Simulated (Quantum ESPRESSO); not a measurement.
# K2Pt (Fm-3m): modes at Γ and the response to a field, part 2 of 4

Aim: the zone-centre modes of K2Pt (Fm-3m).

Quantum ESPRESSO 7.5; DFT LDA, scalar-relativistic, plane waves, JTH PAW pseudopotentials.

So far. Step 2 (A first look): A gap of 1.3 eV opens on this mesh, so the crystal is taken as an insulator; the start stands at -1.8 GPa. Step 4 (Ground state): The cell stands at -0.012 GPa, close enough for phonons.

## Step 5: Linear response at Γ

At q = 0 one unit cell holds all displacements; symmetry groups them into irreducible representations that are solved one by one. The response to a field gives ε∞ and the Born charges, which polar modes need.

Contents of ph.in:

```
phonons
&inputph
   prefix = 'x'
   outdir = './tmp'
   fildyn = 'g.dyn'
   tr2_ph = 1.0d-18
   epsil = .true.
/
0.000000000000 0.000000000000 0.000000000000
```

Command:

```console
$ OMP_NUM_THREADS=1 mpirun -n 4 ph.x -nk 4 -in ph.in > ph.out
```

The program printed:

```text
[banners, grids, parts of the stress and lines that vanish by symmetry left out]
[banner, memory and clock lines left out]
Program PHONON v.7.5

     ./tmp/x.save/

     file K.upf: wavefunction(s)  3S 4S 3P 4P 0D renormalized
     file Pt.upf: wavefunction(s)  6S 0S 6P 0P 5D 0D renormalized

     IMPORTANT: XC functional enforced from input :
     Exchange-correlation= PW
                           (   1   4   0   0   0   0   0)
     Any further DFT definition will be discarded
     Please, verify this is what you really want

     G-vector sticks info

     Reading collected, re-writing distributed wavefunctions in ./tmp/

     Number and degeneracy of irreps per q-point
       N         xq(1)         xq(2)         xq(3)   N irreps
       1   0.000000000   0.000000000   0.000000000       3
        3   3   3

     Calculation of q =    0.0000000   0.0000000   0.0000000

     phonons

     bravais-lattice index     =            2
     lattice parameter (alat)  =      13.7684  a.u.
     unit-cell volume          =     652.5106 (a.u.)^3
     number of atoms/cell      =            3
     number of atomic types    =            2
     kinetic-energy cut-off    =      50.0000  Ry
     charge density cut-off    =     400.0000  Ry
     convergence threshold     =      1.0E-18
     beta                      =       0.7000
     number of iterations used =            4
     Exchange-correlation= PW
                           (   1   4   0   0   0   0   0)

     celldm(1)=   13.76837  celldm(2)=    0.00000  celldm(3)=    0.00000
     celldm(4)=    0.00000  celldm(5)=    0.00000  celldm(6)=    0.00000

     crystal axes: (cart. coord. in units of alat)
               a(1) = ( -0.5000  0.0000  0.5000 )
               a(2) = (  0.0000  0.5000  0.5000 )
               a(3) = ( -0.5000  0.5000  0.0000 )

     reciprocal axes: (cart. coord. in units 2 pi/alat)
               b(1) = ( -1.0000 -1.0000  1.0000 )
               b(2) = (  1.0000  1.0000  1.0000 )
               b(3) = ( -1.0000  1.0000 -1.0000 )

     Atoms inside the unit cell:

     Cartesian axes

     site n.  atom      mass           positions (alat units)
        1  K      39.0983   tau(    1) = (   -0.25000    0.25000    0.25000  )
        2  K      39.0983   tau(    2) = (   -0.75000    0.75000    0.75000  )
        3  Pt    195.0840   tau(    3) = (    0.00000    0.00000    0.00000  )

     Computing dynamical matrix for
                    q = (   0.0000000   0.0000000   0.0000000 )

     49 Sym.Ops. (with q -> -q+G )

     G cutoff = 1920.7255  (  87843 G-vectors)     FFT grid: ( 64, 64, 64)
     G cutoff =  960.3628  (  30923 G-vectors)  smooth grid: ( 45, 45, 45)
     number of k points=    16
                       cart. coord. in units 2pi/alat
        k(    1) = (   0.0000000   0.0000000   0.0000000), wk =   0.0092593
        k(    2) = (  -0.1666667   0.1666667  -0.1666667), wk =   0.0740741
        k(    3) = (  -0.3333333   0.3333333  -0.3333333), wk =   0.0740741
        [... further k-points left out ...]

     PseudoPot. # 1 for K  read from file:
     ./pseudo/K.upf
     Pseudo is Projector augmented-wave + core cor, Zval =  9.0
     Shape of augmentation charge: SINC**2
     Using radial grid of 1013 points,  5 beta functions with:
                l(1) =   0
                l(2) =   0
                l(3) =   1
                l(4) =   1
                l(5) =   2
     Q(r) pseudized with 0 coefficients

     PseudoPot. # 2 for Pt read from file:
     ./pseudo/Pt.upf
     Pseudo is Projector augmented-wave + core cor, Zval = 10.0
     Shape of augmentation charge: SINC**2
     Using radial grid of 1126 points,  6 beta functions with:
                l(1) =   0
                l(2) =   0
                l(3) =   1
                l(4) =   1
                l(5) =   2
                l(6) =   2
     Q(r) pseudized with 0 coefficients

     Mode symmetry, O_h (m-3m)  point group:

     Electric field:
     Dielectric constant
     Born effective charges as d Force / d E

     Atomic displacements:
     There are    3 irreducible representations

     Representation     1      3 modes -  To be done

     Representation     2      3 modes -  To be done

     Representation     3      3 modes -  To be done

     Alpha used in Ewald sum =   2.8000

     Electric Fields Calculation

      iter #   1   av.it.:  10.3
      thresh= 1.000E-02 alpha_mix =  0.700 |ddv_scf|^2 =  2.994E-07

      iter #   2   av.it.:  20.8
      thresh= 5.471E-05 alpha_mix =  0.700 |ddv_scf|^2 =  2.759E-07

      iter #   3   av.it.:  20.0
      thresh= 5.253E-05 alpha_mix =  0.700 |ddv_scf|^2 =  2.319E-10

      iter #   4   av.it.:  20.9
      thresh= 1.523E-06 alpha_mix =  0.700 |ddv_scf|^2 =  8.452E-12

      iter #   5   av.it.:  20.2
      thresh= 2.907E-07 alpha_mix =  0.700 |ddv_scf|^2 =  1.214E-13

      iter #   6   av.it.:  20.3
      thresh= 3.484E-08 alpha_mix =  0.700 |ddv_scf|^2 =  9.210E-16

      iter #   7   av.it.:  20.9
      thresh= 3.035E-09 alpha_mix =  0.700 |ddv_scf|^2 =  1.281E-17

      iter #   8   av.it.:  21.1
      thresh= 3.579E-10 alpha_mix =  0.700 |ddv_scf|^2 =  5.424E-19

     End of electric fields calculation

          Dielectric constant in cartesian axis

          (       5.130675010      -0.000000000      -0.000000000 )
          (      -0.000000000       5.130675010       0.000000000 )
          (      -0.000000000       0.000000000       5.130675010 )

          Effective charges (d Force / dE) in cartesian axis without acoustic sum rule applied (asr)

           atom    1  K     Mean Z*:        0.90988
      Ex  (        0.90988        0.00000        0.00000 )
      Ey  (       -0.00000        0.90988       -0.00000 )
      Ez  (        0.00000       -0.00000        0.90988 )
           atom    2  K     Mean Z*:        0.90988
      Ex  (        0.90988        0.00000        0.00000 )
      Ey  (        0.00000        0.90988        0.00000 )
      Ez  (       -0.00000       -0.00000        0.90988 )
           atom    3  Pt    Mean Z*:       -1.82028
      Ex  (       -1.82028        0.00000        0.00000 )
      Ey  (        0.00000       -1.82028       -0.00000 )
      Ez  (        0.00000       -0.00000       -1.82028 )

          Effective charges Sum: Mean:       -0.00052
             -0.00052        0.00000        0.00000
              0.00000       -0.00052       -0.00000
              0.00000       -0.00000       -0.00052

          Effective charges (d Force / dE) in cartesian axis with asr applied:
           atom    1  K     Mean Z*:        0.91005
      E*x (        0.91005       -0.00000        0.00000 )
      E*y (       -0.00000        0.91005       -0.00000 )
      E*z (        0.00000        0.00000        0.91005 )
           atom    2  K     Mean Z*:        0.91005
      E*x (        0.91005       -0.00000       -0.00000 )
      E*y (        0.00000        0.91005        0.00000 )
      E*z (       -0.00000        0.00000        0.91005 )
           atom    3  Pt    Mean Z*:       -1.82011
      E*x (       -1.82011        0.00000       -0.00000 )
      E*y (        0.00000       -1.82011       -0.00000 )
      E*z (       -0.00000       -0.00000       -1.82011 )

     Representation #   1 modes #   1   2   3

     Self-consistent Calculation

      iter #   1   av.it.:   9.7
      thresh= 1.000E-02 alpha_mix =  0.700 |ddv_scf|^2 =  2.074E-07

      iter #   2   av.it.:  21.2
      thresh= 4.554E-05 alpha_mix =  0.700 |ddv_scf|^2 =  3.891E-08

      iter #   3   av.it.:  21.2
      thresh= 1.973E-05 alpha_mix =  0.700 |ddv_scf|^2 =  3.439E-11

      iter #   4   av.it.:  21.5
      thresh= 5.865E-07 alpha_mix =  0.700 |ddv_scf|^2 =  4.021E-13

      iter #   5   av.it.:  21.2
      thresh= 6.341E-08 alpha_mix =  0.700 |ddv_scf|^2 =  8.820E-14

      iter #   6   av.it.:  21.4
      thresh= 2.970E-08 alpha_mix =  0.700 |ddv_scf|^2 =  1.002E-17

[...]
End of self-consistent calculation

     Convergence has been achieved

     Representation #   2 modes #   4   5   6

     Self-consistent Calculation

[...]
End of self-consistent calculation

     Convergence has been achieved

     Representation #   3 modes #   7   8   9

     Self-consistent Calculation

[...]
iter #   2   av.it.:  21.8
      thresh= 3.583E-05 alpha_mix =  0.700 |ddv_scf|^2 =  4.596E-08

      iter #   3   av.it.:  21.6
      thresh= 2.144E-05 alpha_mix =  0.700 |ddv_scf|^2 =  2.756E-09

      iter #   4   av.it.:  21.0
      thresh= 5.250E-06 alpha_mix =  0.700 |ddv_scf|^2 =  1.034E-11

      iter #   5   av.it.:  21.8
      thresh= 3.216E-07 alpha_mix =  0.700 |ddv_scf|^2 =  1.763E-13

      iter #   6   av.it.:  20.9
      thresh= 4.199E-08 alpha_mix =  0.700 |ddv_scf|^2 =  1.294E-14

      iter #   7   av.it.:  21.6
      thresh= 1.137E-08 alpha_mix =  0.700 |ddv_scf|^2 =  4.581E-18

      iter #   8   av.it.:  22.0
      thresh= 2.140E-10 alpha_mix =  0.700 |ddv_scf|^2 =  7.771E-20

     End of self-consistent calculation

     Convergence has been achieved

     Number of q in the star =    1
     List of q in the star:
          1   0.000000000   0.000000000   0.000000000

          Dielectric constant in cartesian axis

          (       5.130675010      -0.000000000      -0.000000000 )
          (      -0.000000000       5.130675010       0.000000000 )
          (      -0.000000000       0.000000000       5.130675010 )

          Effective charges (d Force / dE) in cartesian axis without acoustic sum rule applied (asr)

           atom    1  K     Mean Z*:        0.90988
      Ex  (        0.90988        0.00000        0.00000 )
      Ey  (       -0.00000        0.90988       -0.00000 )
      Ez  (        0.00000       -0.00000        0.90988 )
           atom    2  K     Mean Z*:        0.90988
      Ex  (        0.90988        0.00000        0.00000 )
      Ey  (        0.00000        0.90988        0.00000 )
      Ez  (       -0.00000       -0.00000        0.90988 )
           atom    3  Pt    Mean Z*:       -1.82028
      Ex  (       -1.82028        0.00000        0.00000 )
      Ey  (        0.00000       -1.82028       -0.00000 )
      Ez  (        0.00000       -0.00000       -1.82028 )

          Effective charges Sum: Mean:       -0.00052
             -0.00052        0.00000        0.00000
              0.00000       -0.00052       -0.00000
              0.00000       -0.00000       -0.00052

          Effective charges (d Force / dE) in cartesian axis with asr applied:
           atom    1  K     Mean Z*:        0.91005
      E*x (        0.91005       -0.00000        0.00000 )
      E*y (       -0.00000        0.91005       -0.00000 )
      E*z (        0.00000        0.00000        0.91005 )
           atom    2  K     Mean Z*:        0.91005
      E*x (        0.91005       -0.00000       -0.00000 )
      E*y (        0.00000        0.91005        0.00000 )
      E*z (       -0.00000        0.00000        0.91005 )
           atom    3  Pt    Mean Z*:       -1.82011
      E*x (       -1.82011        0.00000       -0.00000 )
      E*y (        0.00000       -1.82011       -0.00000 )
      E*z (       -0.00000       -0.00000       -1.82011 )

     Diagonalizing the dynamical matrix

     q = (    0.000000000   0.000000000   0.000000000 )

 **************************************************************************
     freq (    1) =      -0.052297 [THz] =      -1.744454 [cm-1]
     freq (    2) =      -0.052297 [THz] =      -1.744454 [cm-1]
     freq (    3) =      -0.052297 [THz] =      -1.744454 [cm-1]
     freq (    4) =       3.073390 [THz] =     102.517261 [cm-1]
     freq (    5) =       3.073390 [THz] =     102.517261 [cm-1]
     freq (    6) =       3.073390 [THz] =     102.517261 [cm-1]
     freq (    7) =       3.796005 [THz] =     126.621085 [cm-1]
     freq (    8) =       3.796005 [THz] =     126.621085 [cm-1]
     freq (    9) =       3.796005 [THz] =     126.621085 [cm-1]
 **************************************************************************

     Mode symmetry, O_h (m-3m)  point group:

     freq (   1-   3) =         -1.7  [cm-1]   --> T_1u G_15  G_4- I
     freq (   4-   6) =        102.5  [cm-1]   --> T_1u G_15  G_4- I
     freq (   7-   9) =        126.6  [cm-1]   --> T_2g G_25' G_5+ R
```

Run time: 5 min. Hardware: 4 MPI ranks of Arm Neoverse V2, shared host; 20 min of CPU time.

This step gave:

```
miss of the charge sum rule                                       : 5.20e-4 e
largest acoustic frequency at the zone centre before the sum rule : -1.74 cm⁻¹
highest optical zone-centre mode (no LO-TO term)                  : 126.6 cm⁻¹
lowest optical zone-centre mode                                   : 102.5 cm⁻¹
mean high-frequency dielectric constant                           : 5.131
largest Born charge in size (third of the trace)                  : 1.820 e
```

Born charge (rows field, columns displacement), before the sum rule (e), principal values of the symmetric part by kind of site:

```tsv
atom	atoms with these values	low	middle	high	mean
K1	2	0.91	0.91	0.91	0.91
Pt3	1	-1.82	-1.82	-1.82	-1.82
```

In full for Pt3:

```
-1.82  0.00  0.00
 0.00 -1.82  0.00
 0.00  0.00 -1.82
```

High-frequency dielectric tensor:

```
5.13 0.00 0.00
0.00 5.13 0.00
0.00 0.00 5.13
```

The acoustic modes at Γ come out as far as 1.7 cm⁻¹ from zero, where they should vanish, a small numerical error; the Born charges miss their sum rule by 5.2e-4 e, which is good.

## Step 6: Modes with the sum rule

A rigid shift of the crystal must cost nothing, but grids and finite bases break this; the acoustic sum rule is imposed before the matrix is diagonalised again. With Born charges the intensities follow, and the static dielectric tensor.

Contents of dynmat.in:

```
&input
   fildyn = 'g.dyn'
   asr = 'simple'
   fileig = 'dynmat.eig'
   lperm = .true.
/
```

Command:

```console
$ dynmat.x -in dynmat.in > dynmat.out
```

The program printed:

```text
[banner, memory and clock lines left out]
Program DYNMAT v.7.5

     Reading Dynamical Matrix from file g.dyn
     ...Force constants read
     ...epsilon and Z* read
     A direction for q was not specified:TO-LO splitting will be absent

     Polarizability (A^3 units)
     multiply by 0.420718 for Clausius-Mossotti correction
        31.783532   -0.000000   -0.000000
        -0.000000   31.783532    0.000000
        -0.000000    0.000000   31.783532

     IR activities are in (D/A)^2/amu units

# mode   [cm-1]    [THz]      IR
    1     -0.00   -0.0000    0.0000
    2      0.00    0.0000    0.0000
    3      0.00    0.0000    0.0000
    4    102.54    3.0741    1.3692
    5    102.54    3.0741    1.3692
    6    102.54    3.0741    1.3692
    7    126.64    3.7967    0.0000
    8    126.64    3.7967    0.0000
    9    126.64    3.7967    0.0000

Electronic dielectric permittivity tensor (relative, adimensional)
         5.130675   -0.000000   -0.000000
        -0.000000    5.130675    0.000000
        -0.000000    0.000000    5.130675

 ... with zone-center polar mode contributions
         8.003051   -0.000000   -0.000000
        -0.000000    8.003051    0.000000
        -0.000000    0.000000    8.003051

[end of the log left out, with the tail of the file of modes that dynmat.x writes under the same name]
```

It took 0.45 s on 1 thread.

Read from the output:

- mean static dielectric constant: 8.003

Unit eigenvectors of the mass-weighted matrix after the sum rule; no LO-TO term. Modes at Γ, with each element's share of the kinetic energy:

```tsv
mode	frequency (cm⁻¹)	symmetry	K %	Pt %
1	0.0	acoustic	29	71
2	0.0	acoustic	29	71
3	0.0	acoustic	29	71
4	102.5	T1u	71	29
5	102.5	T1u	71	29
6	102.5	T1u	71	29
7	126.6	T2g	100	0
8	126.6	T2g	100	0
9	126.6	T2g	100	0
```

Displacements in mode 6 (102.5 cm⁻¹), the largest set to 1:
```
K1   0.00  0.00  1.00
K2   0.00  0.00  1.00
Pt3  0.00  0.00 -0.40
```

Displacements in mode 9 (126.6 cm⁻¹), the largest set to 1:
```
K1  -0.61  1.00  0.00
K2   0.61 -1.00  0.00
Pt3  0.00  0.00  0.00
```

Degenerate modes summed, no LO-TO term. Infrared lines, with heights relative to the strongest:

```tsv
position (cm⁻¹)	lines merged	label	IR intensity, relative
103	3	T1u	100
127	3	T2g	0.0
```

Static dielectric tensor (ions relaxed, fixed cell):

```
8.00 0.00 0.00
0.00 8.00 0.00
0.00 0.00 8.00
```

The rule moves no optical mode by more than 0.1 cm⁻¹.

## Step 7: Modes along a direction of q (1 0 0)

A longitudinal polar mode sets up a macroscopic field that stiffens it; the term hangs on the direction from which q goes to zero.

Contents of dynmat.in:

```
&input
   fildyn = 'g.dyn'
   asr = 'simple'
   fileig = 'dynmat.eig'
   q(1) = 1.0
   q(2) = 0.0
   q(3) = 0.0
/
```

Command:

```console
$ dynmat.x -in dynmat.in > dynmat.out
```

The program printed:

```text
[banner, memory and clock lines left out]
Program DYNMAT v.7.5

     Reading Dynamical Matrix from file g.dyn
     ...Force constants read
     ...epsilon and Z* read

     Polarizability (A^3 units)
     multiply by 0.420718 for Clausius-Mossotti correction
        31.783532   -0.000000   -0.000000
        -0.000000   31.783532    0.000000
        -0.000000    0.000000   31.783532

     IR activities are in (D/A)^2/amu units

# mode   [cm-1]    [THz]      IR
    1     -0.00   -0.0000    0.0000
    2     -0.00   -0.0000    0.0000
    3      0.00    0.0000    0.0000
    4    102.54    3.0741    1.3692
    5    102.54    3.0741    1.3692
    6    126.64    3.7967    0.0000
    7    126.64    3.7967    0.0000
    8    126.64    3.7967    0.0000
    9    128.07    3.8393    1.3692

[end of the log left out, with the tail of the file of modes that dynmat.x writes under the same name]
```

Run time: 0.45 s. Hardware: 1 thread.

Numbers from this step:

| Property | Result |
| --- | --- |
| highest mode moved by the LO-TO term | 128.1 cm⁻¹ |

Zone-centre frequencies as printed; negative means imaginary. Modes:

```tsv
mode	frequency (cm⁻¹)
1	0
2	0
3	0
4	102.5
5	102.5
6	126.6
7	126.6
8	126.6
9	128.1
```

The field moves one mode, from 102 to 128 cm⁻¹; the others stay.

## Step 8: Self-consistent run for the response, volume × 0.94

Bonds stiffen under compression, so frequencies follow the volume; the atoms are not relaxed anew.

Contents of scf.in:

```
&control
   calculation = 'scf'
   prefix = 'x'
   outdir = './tmp'
   pseudo_dir = './pseudo'
   tprnfor = .true.
   tstress = .true.
/
&system
   ibrav = 2
   celldm(1) = 13.48730396
   nat = 3
   ntyp = 2
   ecutwfc = 50.0
   ecutrho = 400.0
   occupations = 'fixed'
   nbnd = 16
/
&electrons
   conv_thr = 1.0d-12
   mixing_beta = 0.7
   electron_maxstep = 100
/
ATOMIC_SPECIES
 K      39.0983  K.upf
 Pt    195.0840  Pt.upf
ATOMIC_POSITIONS crystal
 K      0.250000000   0.250000000   0.250000000
 K      0.750000000   0.750000000   0.750000000
 Pt     0.000000000   0.000000000   0.000000000
K_POINTS automatic
 6 6 6 0 0 0
```

Command:

```console
$ OMP_NUM_THREADS=1 mpirun -n 4 pw.x -nk 4 -in scf.in > scf.out
```

The program printed:

```text
[banners, grids, parts of the stress and lines that vanish by symmetry left out]
[banner, memory and clock lines left out]
Program PWSCF v.7.5

[...]
kinetic-energy cutoff     =      50.0000  Ry
     charge density cutoff     =     400.0000  Ry
     scf convergence threshold =      1.0E-12
[...]
Exchange-correlation= SLA PW NOGX NOGC
                           (   1   4   0   0   0   0   0)
[...]
48 Sym. Ops., with inversion, found
[...]
number of k points=    16
[...]
End of self-consistent calculation
[...]
highest occupied, lowest unoccupied level (ev):     4.7078    6.3350
!    total energy              =    -946.60416413 Ry
[...]
convergence has been achieved in  28 iterations
[...]
atom    1 type  1   force =     0.00000000    0.00000000    0.00000000
     atom    2 type  1   force =     0.00000000    0.00000000   -0.00000000
     atom    3 type  2   force =    -0.00000000   -0.00000000   -0.00000000
     Total force =     0.000000     Total SCF correction =     0.000000
[...]
total   stress  (Ry/bohr**3)                   (kbar)     P=       14.74
[...]
XML data file, charge density, pseudopotentials, collected wavefunctions
```

Wall time 20 s (4 MPI ranks).

Read from the output:

| Property | Result |
| --- | --- |
| volume per atom | 30.30 Å³ |
| pressure | 1.474 GPa |
| gap on the k-mesh | 1.627 eV |

(Continued in part 3 of 4.)

[Host names and launcher messages were left out of these logs when they were recorded.]

[Logs are printed without paths, hosts, clocks, repeated set-up lines and the standing remarks that a program may print on its own settings, such as how far it seeks lower states.]

[Hosts, paths, dates, database ids (printed as entryN), source tags and the programs' standing remarks are cut or masked in the printed files.]
